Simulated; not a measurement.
# From contact to tunnelling in a linear Cu chain, part 2 of 4

Wanted: the passage from contact to tunnelling in a linear Cu chain.

DFT PBEsol, plane waves, PAW; relaxation of a chain's period (the session's first sound run).

So far. Step 2 (Relaxing the period): The cell's length comes to 2.255 Å with no moment.

### Step 3. The wire at its relaxed period

This step: DFT PBEsol, plane waves, PAW; channels and complex bands of a perfect chain.

At the relaxed period the Bloch states of the perfect chain are found at each energy: those that move forward count the open channels, and those that decay describe how a disturbance dies away inside the wire itself. An energy step of 0.035 eV is under the 0.039 eV that the program asks for its thermal average at 300 K.

File input.yaml:

```yaml
crystal:
  lattice:
    - [7.5, 0.0, 0.0]
    - [0.0, 7.5, 0.0]
    - [0.0, 0.0, 2.2552922329]
  atoms:
    - { symbol: Cu, position: [0.5, 0.5, 0.0] }
kpoints:
  mp_grid: { grid: [1, 1, 36] }
scf:
  occupations: { method: fermi_dirac, width: 0.05 }
hamiltonian:
  xc: pbesol
output:
  transmission:
    e_range: [-2, 2]
    de: 0.035
    kmesh: [1, 1]
    reduced_basis: true
    leads: [[0, 0]]
```

Command:

```bash
dft run input.yaml --threads 4 --pin off --max-ram 8192MiB --backend cpu --events-out ev --progress --plain --runs-dir out
```

Numbers of over 12 decimals in the logs are rounded to 6 here.

Output:

```text
[...]
Crystal: 1 atoms, lattice volume = 126.860 Å³
Basis set: ecut = 420 eV, 2479 PW (Γ)
Bands: 14, of which v1, the nominal top of the filled ones, is band 10 counted from 1 (9 counted from 0)
Symmetry: 16 space group operations
[...]
k-points: 19 of 36
[...]
SCF iter   1: F=—  HF=-6586.388956 eV  |F-HF|=—  |Δ(HF+E_count)|=         —  Δρ=3.75e-3  dr2=8.49e-3  ethr=1.77e-3  ⟨swp⟩=5.2  Hψ=1497  notcnv=0
[...]
SCF iter   7: F=-6586.390820 eV  HF=-6586.390820 eV  |F-HF|=2.93e-9  |Δ(HF+E_count)|=   2.99e-8  Δρ=1.40e-6  dr2=1.34e-9  ethr=5.26e-10  ⟨swp⟩=4.6  Hψ=800  notcnv=0
SCF 1 converged in 7 iterations: F = -6586.390820 eV  dr2 = 1.34e-9
[...]
transmission: 3 of 18 steps passed
transmission: 6 of 18 steps passed
[...]
transmission: 18 of 18 steps passed
SCF converged after 7 iterations
Free energy (F): -6586.390820 eV
[...]
Internal energy: -6586.376601 eV  (E = F + TS)
E sigma→0 (E₀):  -6586.383711 eV
Entropy (-TS):   -0.014220 eV (-14.220 meV/atom)
Fermi energy:    -3.290405 eV
[...]
--- Band table (eV; the first three rows and the last of 19) ---
  k-point 0: bands = [... 6 lower, -4.2230, -4.2205, -3.3652, -3.3652, -0.2037, -0.2037, 1.5849, 2.9176]
  k-point 1: bands = [... 6 lower, -4.2198, -4.2173, -3.3875, -3.3875, -0.1681, -0.1681, 1.6067, 2.9397]
  k-point 2: bands = [... 6 lower, -4.2104, -4.2080, -3.4518, -3.4518, -0.0637, -0.0637, 1.6722, 3.0061]
  k-point 18: bands = [... 6 lower, -3.8088, -3.8083, -3.4271, 0.8687, 3.9496, 6.9543, 6.9543, 8.6377]
--- Transmission ---
  basis      : 497 plane waves across, 3 finite elements along
  points     : 1, standing for a mesh of 1 x 1
  filling    : by the input's occupations and mesh, since the crystals that have channels conduct as metals do. If one of these is a semiconductor, that mesh has misplaced its level
  energies   : 115 from -2.000000 to 1.990000 eV about the Fermi level, 0.035000 eV apart; the leads are filled to 0.000000 eV, and channels, transmission and decay are at -0.005000 eV
  crystal 0  : Cu1, at the sites [0, 0], period 2.2553 Å: whole cells are its period
    offset         : up to 0.0000 Å between an atom of the period and one for which it stands
    filled         : 47.9 meV over the level at which it is neutral
    channels       : 1.000000e0 a spin
    conductance    : 1.5287e14 S/m² at 300 K; may be off by some 0.0 % by where its bands' edges are placed, 39.9 % from the distance to neutral
```

The job ended after 7.7 s (4 threads of Arm Neoverse V1, shared host; peak memory 0.46 GiB).

In the SCF lines HF is the Harris–Foulkes energy and dr2 the Hartree energy of the density residual, in eV; the loop may stop once dr2 is under the threshold and the program's other checks hold. Hψ counts applications of the Hamiltonian.

This step gave:

- energy at zero smearing: -6586.3837 eV
- channels at the energy nearest the Fermi level, one spin: 1
- conductance of the lead as this run defines it: 1.110 G₀
- band gap: 0 eV

Table of open channels of the lead, one spin by energy, zero at the Fermi level:

energy (eV), open channels of the lead, one spin and a bar from the least value:
```
   -2.000       1.00 
   -1.790       3.00 ############
   -1.615       3.00 ############
   -1.405       3.00 ############
   -1.195       3.00 ############
   -0.985       4.00 ##################
   -0.810       6.00 ##############################
   -0.600       6.00 ##############################
   -0.390       4.00 ##################
   -0.215       4.00 ##################
   -0.005       1.00 
    0.205       1.00 
    0.415       1.00 
    0.590       1.00 
    0.800       1.00 
    1.010       1.00 
    1.185       1.00 
    1.395       1.00 
    1.605       1.00 
    1.815       1.00
```

The slowest values at each energy, most degenerate partners merged, listed up to 1.5 1/Å. Table of Im kz of the slowest decaying states by energy, zero at the Fermi level:

```csv
energy (eV),decay 1 (Å⁻¹),decay 2 (Å⁻¹),decay 3 (Å⁻¹),decay 4 (Å⁻¹)
-2.000,0.270,0.649,1.10,1.11
-1.790,0.567,1.02,1.03,1.35
-1.615,0.485,0.939,0.946,1.33
-1.405,0.357,0.817,0.824,1.32
-1.195,0.127,0.643,0.649,1.30
-0.985,0.308,0.316,1.28,1.28
-0.810,1.26,1.27,1.42,-
-0.600,1.24,1.25,1.39,-
-0.390,0.473,0.474,1.21,1.23
-0.215,0.692,0.692,1.19,1.22
-0.005,0.134,0.237,0.856,0.856
0.205,0.254,0.380,0.975,0.975
0.415,0.319,0.478,1.07,1.07
0.590,0.355,0.544,1.09,1.13
0.800,0.384,0.610,1.06,1.15
1.010,0.401,0.667,1.04,1.14
1.185,0.409,0.708,1.01,1.13
1.395,0.410,0.753,0.983,1.11
1.605,0.405,0.792,0.953,1.10
1.815,0.392,0.828,0.921,1.09
```

By hand: the program gives 1.5287 × 10^14 S/m² over the cell's cross-section of 56.25 Å² = 5.625 × 10^-19 m², so one cell conducts 8.599 × 10^-5 S. Divided by G0 = 2e²/h = 7.748 × 10^-5 S this is 1.11 G0, a resistance of 11.6 kΩ.

At the computed energy nearest the Fermi level there are 1 channel a spin, and the thermal average gives 1.11 G₀.

### Step 4. The open system, stretch of the bond -0.2 Å, k-mesh 1×1×5

This step: DFT PBEsol, plane waves, PAW; transmission of a junction in a chain.

System of this step: linear Cu chain. The cell holds 12 atoms: 12 Cu. Its edges and angles: a = 7.500 Å, b = 7.500 Å, c = 26.864 Å, α = 90.0°, β = 90.0°, γ = 90.0°. Vacuum lies along a and b. The structure's axis is c.

The cell is now read as a scatterer between two semi-infinite leads, named by two sites one period apart. The scattering states in its self-consistent potential are matched to the leads' states at each energy. One point across is taken, as for a wire in vacuum.

File input.yaml:

```yaml
crystal:
  lattice:
    - [7.5, 0.0, 0.0]
    - [0.0, 7.5, 0.0]
    - [0.0, 0.0, 26.8635067948]
  atoms:
    - { symbol: Cu, position: [0.5, 0.5, 0.0] }
    - { symbol: Cu, position: [0.5, 0.5, 0.083953754] }
    - { symbol: Cu, position: [0.5, 0.5, 0.167907507] }
    - { symbol: Cu, position: [0.5, 0.5, 0.251861261] }
    - { symbol: Cu, position: [0.5, 0.5, 0.335815015] }
    - { symbol: Cu, position: [0.5, 0.5, 0.419768768] }
    - { symbol: Cu, position: [0.5, 0.5, 0.496277478] }
    - { symbol: Cu, position: [0.5, 0.5, 0.580231232] }
    - { symbol: Cu, position: [0.5, 0.5, 0.664184985] }
    - { symbol: Cu, position: [0.5, 0.5, 0.748138739] }
    - { symbol: Cu, position: [0.5, 0.5, 0.832092493] }
    - { symbol: Cu, position: [0.5, 0.5, 0.916046246] }
kpoints:
  mp_grid: { grid: [1, 1, 5] }
scf:
  occupations: { method: fermi_dirac, width: 0.05 }
hamiltonian:
  xc: pbesol
output:
  transmission:
    e_range: [-2, 2]
    de: 0.035
    kmesh: [1, 1]
    reduced_basis: true
    leads: [[11, 0]]
  dos: { projected: true, e_range: [-4, 3] }
  write_potential: true
  write_density: true
  volumetric_format: npy
```

Output:

```text
[...]
Crystal: 12 atoms, lattice volume = 1511.072 Å³
Basis set: ecut = 420 eV, 29577 PW (Γ)
Bands: 137, of which v1, the nominal top of the filled ones, is band 114 counted from 1 (113 counted from 0)
Symmetry: 16 space group operations
[...]
k-points: 3 of 5
[...]
SCF iter   1: F=—  HF=-79036.490132 eV  |F-HF|=—  |Δ(HF+E_count)|=         —  Δρ=4.36e-3  dr2=1.98e-1  ethr=1.77e-3  ⟨swp⟩=6.7  Hψ=1519  notcnv=0  defer=15
[...]
SCF iter  14: F=-79036.514128 eV  HF=-79036.514128 eV  |F-HF|=5.08e-9  |Δ(HF+E_count)|=   2.60e-8  Δρ=2.25e-6  dr2=7.49e-8  ethr=4.39e-11  ⟨swp⟩=16.7  Hψ=1442  notcnv=0
the search or the solves at the SCF's close seem to have found levels that the self-consistency loop had missed (the run counts 1). By its estimate they hold under 1e-12 electrons; where the run keeps them, the occupations were computed again with them
SCF 1 converged in 14 iterations: F = -79036.514128 eV  dr2 = 7.49e-8
[...]
transmission: 34 of 204 steps passed
transmission: 68 of 204 steps passed
[...]
transmission: 204 of 204 steps passed
WARN: The output density's exchange-correlation potential varies sharply where the density is thin. Do not read a vacuum level from v_tot or v_xc, or from such a field of the output density. On a cell that repeats whose density bears no net charge and no dipole along the vacuum's axis use v_es (v_loc + v_h of the components); under efield.dipole_correction with no amplitude use v_es + v_field, which holds any externa [...]
SCF converged after 14 iterations
Free energy (F): -79036.514128 eV
[...]
Internal energy: -79036.331778 eV  (E = F + TS)
E sigma→0 (E₀):  -79036.422953 eV
Entropy (-TS):   -0.182350 eV (-15.196 meV/atom)
Fermi energy:    -3.294714 eV
[...]
--- Band table (eV) ---
  k-point 0: bands = [... 110 lower, -3.5087, -3.4850, -3.4232, -3.3637, -3.3637, -2.2990, -2.2817, -0.4499, ... 19 higher]
  k-point 1: bands = [... 110 lower, -3.4902, -3.4285, -3.3721, -3.3721, -3.3225, -2.5989, -1.9542, -0.8327, ... 19 higher]
  k-point 2: bands = [... 110 lower, -3.4371, -3.4371, -3.3966, -3.3966, -3.1169, -2.8748, -1.5956, -1.2198, ... 19 higher]
--- Transmission ---
  basis      : 497 plane waves across, 34 finite elements along
  points     : 1, standing for a mesh of 1 x 1
[...]
crystal 0  : Cu1, at the sites [11, 0], period 2.2553 Å, over 27.06 Å; its Hamiltonian steps by up to 0.2 meV
[...]
filled         : 40.2 meV over the level at which it is neutral
    channels       : 1.000000e0 a spin
[...]
junction   : crystal 0 to crystal 0, -0.43 to 24.18 Å
    transmission   : 9.941868e-1 a spin
    error estimate : 3.633680e-5 a spin from the reduction of the transverse basis, at the most 5.947166e-3 at -0.075000 eV
    conductance    : 1.5495e14 S/m² at 300 K (1.5866e14 on every other energy)
    error estimate : 2.4 % from the energy spacing and 0.0 % from band edges of the leads and from resonances (wavevectors taken as independent; lower de), 0.1 % from the reduction of the transverse basis, 0.2 % from the steps of its leads' Hamiltonians or their offsets (lay more layers), 33.2 % from the distance to neutral
    resistance     : 4.3152e-5 Ω µm² beyond half of each lead's own
```

Run time: 46 s. Hardware: 4 threads; peak memory 2.9 GiB.

Numbers from this step:

```
energy at zero smearing                                      : -79036.4230 eV
transmission at the energy nearest the Fermi level, one spin : 0.9942
step of the lead's Hamiltonian                               : 0.2 meV
conductance of the lead as this run defines it               : 1.133 G₀
conductance of the junction                                  : 1.125 G₀
```

Transmission, one spin against energy, zero at the Fermi level:

```csv
energy (eV),"transmission, one spin"
-2.000,0.929
-1.790,1.67
-1.615,2.27
-1.405,2.52
-1.370,2.52
-1.195,2.73
-0.985,3.45
-0.810,5.49
-0.670,5.70
-0.600,5.07
-0.390,3.83
-0.215,3.89
-0.005,0.994
0.205,0.996
0.415,0.997
0.590,0.998
0.800,0.998
1.010,0.999
1.185,0.999
1.395,0.999
1.605,1.000
1.815,1.000
```

Table of open channels of the lead, one spin by energy, zero at the Fermi level:

energy (eV), open channels of the lead, one spin and a bar from the least value:
```
    -2.00       1.00 
    -1.90       1.00 
    -1.79       3.00 ############
    -1.69       3.00 ############
    -1.58       3.00 ############
    -1.48       3.00 ############
    -1.37       3.00 ############
    -1.23       3.00 ############
    -1.12       4.00 ##################
    -1.02       4.00 ##################
    -0.92       6.00 ##############################
    -0.81       6.00 ##############################
    -0.70       6.00 ##############################
    -0.60       6.00 ##############################
    -0.49       4.00 ##################
    -0.39       4.00 ##################
    -0.28       4.00 ##################
    -0.18       4.00 ##################
    -0.07       3.00 ############
    -0.01       1.00 
     0.07       1.00 
     0.17       1.00 
     0.28       1.00 
     0.38       1.00 
     0.48       1.00 
     0.59       1.00 
     0.69       1.00 
     0.80       1.00 
     0.91       1.00 
     1.01       1.00 
     1.11       1.00 
     1.22       1.00 
     1.36       1.00 
     1.47       1.00 
     1.57       1.00 
     1.68       1.00 
     1.78       1.00 
     1.89       1.00 
     1.99       1.00
```

Projected DOS an atom over height of the atomic layer and energy from the Fermi level. Layers: Cu Cu Cu Cu Cu Cu Cu Cu Cu Cu Cu Cu (hydrogen named only where alone); broadened by a Gaussian of 0.15 eV, since few k-points sample the long cell.

Ten even steps from '_' (0.0 states/eV) to '@' (9.7 states/eV), each cell a mean:
```
________________________
________________________
________________________
________________________
________________________
........................
------------------------
++++****++====++****++++
@@@@@@@@@@****@@@@@@@@@@
%%%%%%%%@@####@@%%%%%%%%
========++####++========
::::::::--------::::::::
--::----::....::----::--
::::::::........::::::::
________..====..________
__________....__________
________________________
________________________
________________________
________________________
__________....__________
________________________
```
Columns: height of the atomic layer (Å) from 4.5e-9 to 24.6; rows upwards: energy from the Fermi level (eV) from -3.98 to 1.47.

By hand: the program gives 1.5495 × 10^14 S/m² over the cell's cross-section of 56.25 Å² = 5.625 × 10^-19 m², so one cell conducts 8.716 × 10^-5 S. Divided by G0 = 2e²/h = 7.748 × 10^-5 S this is 1.12 G0, a resistance of 11.5 kΩ.

The conductance is 1.12 G₀, with 1 channel a spin open in the lead. The lead alone conducts 1.13 G₀, not 1, since a band edge lies within the thermal window. The lead's Hamiltonian steps by 0.2 meV, which the program lets pass, though it counts in the error estimate. The largest term of the program's error estimate is 33 %.

### Step 5. Transmission between the leads, stretch of the bond 0.3 Å, k-mesh 1×1×5

The bond is now opened by 0.3 Å, the other bonds kept.

The cell differs from the one that the last finished run ended in (c 26.864 → 27.364 Å).

input.yaml, the sections that differ from step 4:

```yaml
crystal:
  lattice:
    - [7.5, 0.0, 0.0]
    - [0.0, 7.5, 0.0]
    - [0.0, 0.0, 27.3635067948]
  atoms:
    - { symbol: Cu, position: [0.5, 0.5, 0.0] }
    - { symbol: Cu, position: [0.5, 0.5, 0.082419708] }
    - { symbol: Cu, position: [0.5, 0.5, 0.164839415] }
    - { symbol: Cu, position: [0.5, 0.5, 0.247259123] }
    - { symbol: Cu, position: [0.5, 0.5, 0.329678831] }
    - { symbol: Cu, position: [0.5, 0.5, 0.412098539] }
    - { symbol: Cu, position: [0.5, 0.5, 0.505481754] }
    - { symbol: Cu, position: [0.5, 0.5, 0.587901461] }
    - { symbol: Cu, position: [0.5, 0.5, 0.670321169] }
    - { symbol: Cu, position: [0.5, 0.5, 0.752740877] }
    - { symbol: Cu, position: [0.5, 0.5, 0.835160585] }
    - { symbol: Cu, position: [0.5, 0.5, 0.917580292] }
# kpoints, scf, hamiltonian, output: as in step 4
```

Output:

```text
[...]
Crystal: 12 atoms, lattice volume = 1539.197 Å³
Basis set: ecut = 420 eV, 30099 PW (Γ)
Bands: 137, of which v1, the nominal top of the filled ones, is band 114 counted from 1 (113 counted from 0)
Symmetry: 16 space group operations
[...]
k-points: 3 of 5
[...]
SCF iter   1: F=—  HF=-79036.509104 eV  |F-HF|=—  |Δ(HF+E_count)|=         —  Δρ=4.80e-3  dr2=3.00e-1  ethr=1.77e-3  ⟨swp⟩=6.7  Hψ=1647  notcnv=0  defer=5
[...]
SCF iter  14: F=-79036.519902 eV  HF=-79036.519902 eV  |F-HF|=1.34e-7  |Δ(HF+E_count)|=   6.70e-7  Δρ=2.56e-6  dr2=9.74e-8  ethr=4.39e-11  ⟨swp⟩=11.7  Hψ=1679  notcnv=0
SCF 1 converged in 14 iterations: F = -79036.519902 eV  dr2 = 9.74e-8
[...]
transmission: 34 of 204 steps passed
transmission: 68 of 204 steps passed
[...]
transmission: 204 of 204 steps passed
[...]
SCF converged after 14 iterations
Free energy (F): -79036.519902 eV
[...]
Internal energy: -79036.336875 eV  (E = F + TS)
E sigma→0 (E₀):  -79036.428389 eV
Entropy (-TS):   -0.183027 eV (-15.252 meV/atom)
Fermi energy:    -3.330377 eV
[...]
--- Band table (eV) ---
  k-point 0: bands = [... 110 lower, -3.5371, -3.4930, -3.4640, -3.4054, -3.4054, -2.3824, -2.3336, -0.5710, ... 19 higher]
  k-point 1: bands = [... 110 lower, -3.5182, -3.4688, -3.4128, -3.4128, -3.3494, -2.6560, -2.0329, -0.9474, ... 19 higher]
  k-point 2: bands = [... 110 lower, -3.4719, -3.4719, -3.4341, -3.4341, -3.1550, -2.9197, -1.6875, -1.3221, ... 19 higher]
--- Transmission ---
  basis      : 497 plane waves across, 34 finite elements along
  points     : 1, standing for a mesh of 1 x 1
[...]
filled         : 42.8 meV over the level at which it is neutral
    channels       : 1.000000e0 a spin
[...]
junction   : crystal 0 to crystal 0, -0.43 to 24.68 Å
    transmission   : 9.793437e-1 a spin
[...]
conductance    : 1.5020e14 S/m² at 300 K (1.5342e14 on every other energy)
[...]
resistance     : 1.7796e-4 Ω µm² beyond half of each lead's own
```

The job ended after 51 s (4 threads; peak memory 2.9 GiB).

This step gave:

* energy at zero smearing: -79036.4284 eV
* transmission at the energy nearest the Fermi level, one spin: 0.9793
* conductance of the lead as this run defines it: 1.120 G₀
* conductance of the junction: 1.090 G₀

The transmission, one spin by energy, zero at the Fermi level:

energy (eV), transmission, one spin and a bar from the least value:
```
   -2.000       0.84 
   -1.790       0.95 #
   -1.615       1.24 ###
   -1.405       1.67 ######
   -1.195       2.04 #########
   -0.985       2.56 #############
   -0.810       3.12 #################
   -0.600       4.31 ##########################
   -0.530       4.90 ##############################
   -0.390       3.42 ###################
   -0.215       3.66 #####################
   -0.145       3.79 ######################
   -0.005       0.98 #
    0.205       0.98 #
    0.415       0.99 #
    0.590       0.99 #
    0.800       0.99 #
    1.010       0.99 #
    1.185       0.99 #
    1.395       0.99 #
    1.605       0.99 #
    1.815       1.00 #
```

Projected DOS an atom over height of the atomic layer and energy from the Fermi level. Layers: Cu Cu Cu Cu Cu Cu Cu Cu Cu Cu Cu Cu (hydrogen named only where alone); broadened by a Gaussian of 0.15 eV, since few k-points sample the long cell.

Ten even steps from '0' (0.0 states/eV) to '9' (11.5 states/eV), each cell a mean:
```
000000000000
000000000000
000000000000
000000000000
000000000000
000100001000
222333333222
444457754444
778779977877
777776677777
343433334343
222122221222
222231132222
222210012222
000000000000
000000000000
000000000000
000000000000
000000000000
000000000000
000000000000
000000000000
```
Columns: height of the atomic layer (Å) from 4.6e-9 to 25.1 (not evenly spaced); rows upwards: energy from the Fermi level (eV) from -3.98 to 1.47.

The conductance is 1.09 G₀, with 1 channel a spin open in the lead. The conductance is 0.97 times that of the last run that gave one. The lead's Hamiltonian steps by 0.2 meV, which the program lets pass, though it counts in the error estimate. The largest term of the program's error estimate is 33 %.

(Part 2 of 4 ends here.)

[Logs are printed without paths, hosts, clocks, repeated set-up lines and the standing remarks that a program may print on its own settings, such as how far it seeks lower states.]

[Hosts, paths, dates, database ids (printed as entryN), source tags and the programs' standing remarks are cut or masked in the printed files.]
